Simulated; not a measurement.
# HfB2/SiC/NbC: predicting the conductance of a thicker barrier

Set-up. Plane waves with PAW datasets, PBE. Interfaces are relaxed in a short slab (with D3(BJ) where the barrier is layered), set between ideal electrode layers that go on as semi-infinite leads, and the zero-bias conductance G at 300 K comes from T(E) on a typed mesh. The error is the largest of the program's estimates from energy step, mesh, the leads' potential steps and neutrality; its separate bound for narrow resonances between the energies solved isn't counted and can be far larger. The lower electrode is HfB2 (AlB2 0001), the upper NbC (rock salt 111) and the barrier SiC (wurtzite 0001), on a net of side 3.15 Å; d is the distance between the electrodes' last planes.

The runs shown:

| planes in the barrier | d (Å) | G (S/m²) | error (%) | lead step (meV) |
| --- | --- | --- | --- | --- |
| 4 | 7.38 | 1.22e14 | 34 | 61 |
| 8 | 12.41 | 4.64e13 | 64 | 60 |

Q: A further run has 12 planes, d = 17.43 Å. Fit G ∝ exp(−βd) to the rows shown and predict its conductance.

Working: Through two points, β = ln(1.22e14 / 4.64e13) / (12.41 − 7.38) = 0.97 / 5.03 = 0.193 Å⁻¹. From the last point shown, G = 4.64e13 × exp(−0.193 × 5.02) = 1.76e13 S/m².

**The withheld run.** The run gave 7.86e12 S/m², with an error estimate of 72 % and a lead step of 60 meV. The prediction is 2.24 times that, too high by a factor of 2.2. Step by step the slopes are 0.19 and 0.35 Å⁻¹, rising with thickness. How much of this is a real bend and how much error of the rows wasn't traced.

**Limits.** The interfaces are ideal, one cell wide, strained to a common net and relaxed from one registry with their symmetry kept. PBE's gaps are too small, so true decay constants are likely larger where the Fermi level lies deep in a gap. No spin-orbit coupling, phonons, disorder or image charges enter. The rows shown are chosen by tests on error estimates (under 100 to 120 %), lead steps (under 150 meV, though the program warns over 25), intact interfaces and, for fits, a steady trend in the rows shown; the data set holds 414 series of this kind, and not all pass.

Wall times in the study that this comes from, which may hold more runs than are used here (PBE, cutoff 420 eV), all on 4 threads of Intel Xeon at 2.50GHz (Skylake/Cascade Lake), shared host:

| run | formula | atoms | k-mesh | wall time |
| --- | --- | --- | --- | --- |
| cell relaxation | HfB2 | 3 | 12×12×9 | 11 s |
| cell relaxation | NbC | 6 | 12×12×4 | 34 s |
| relaxation of atoms | HfNbSi2B2C3 | 18 | 8×8×1 | 4.7 min |
| SCF and transmission | Hf7Nb7Si2B16C10 | 42 | 12×12×1 | 5 min |
| SCF and transmission | Hf7Nb7Si4B16C12 | 46 | 12×12×1 | 5.8 min |
| SCF and transmission | Hf7Nb7Si6B16C14 | 50 | 12×12×1 | 6.9 min |
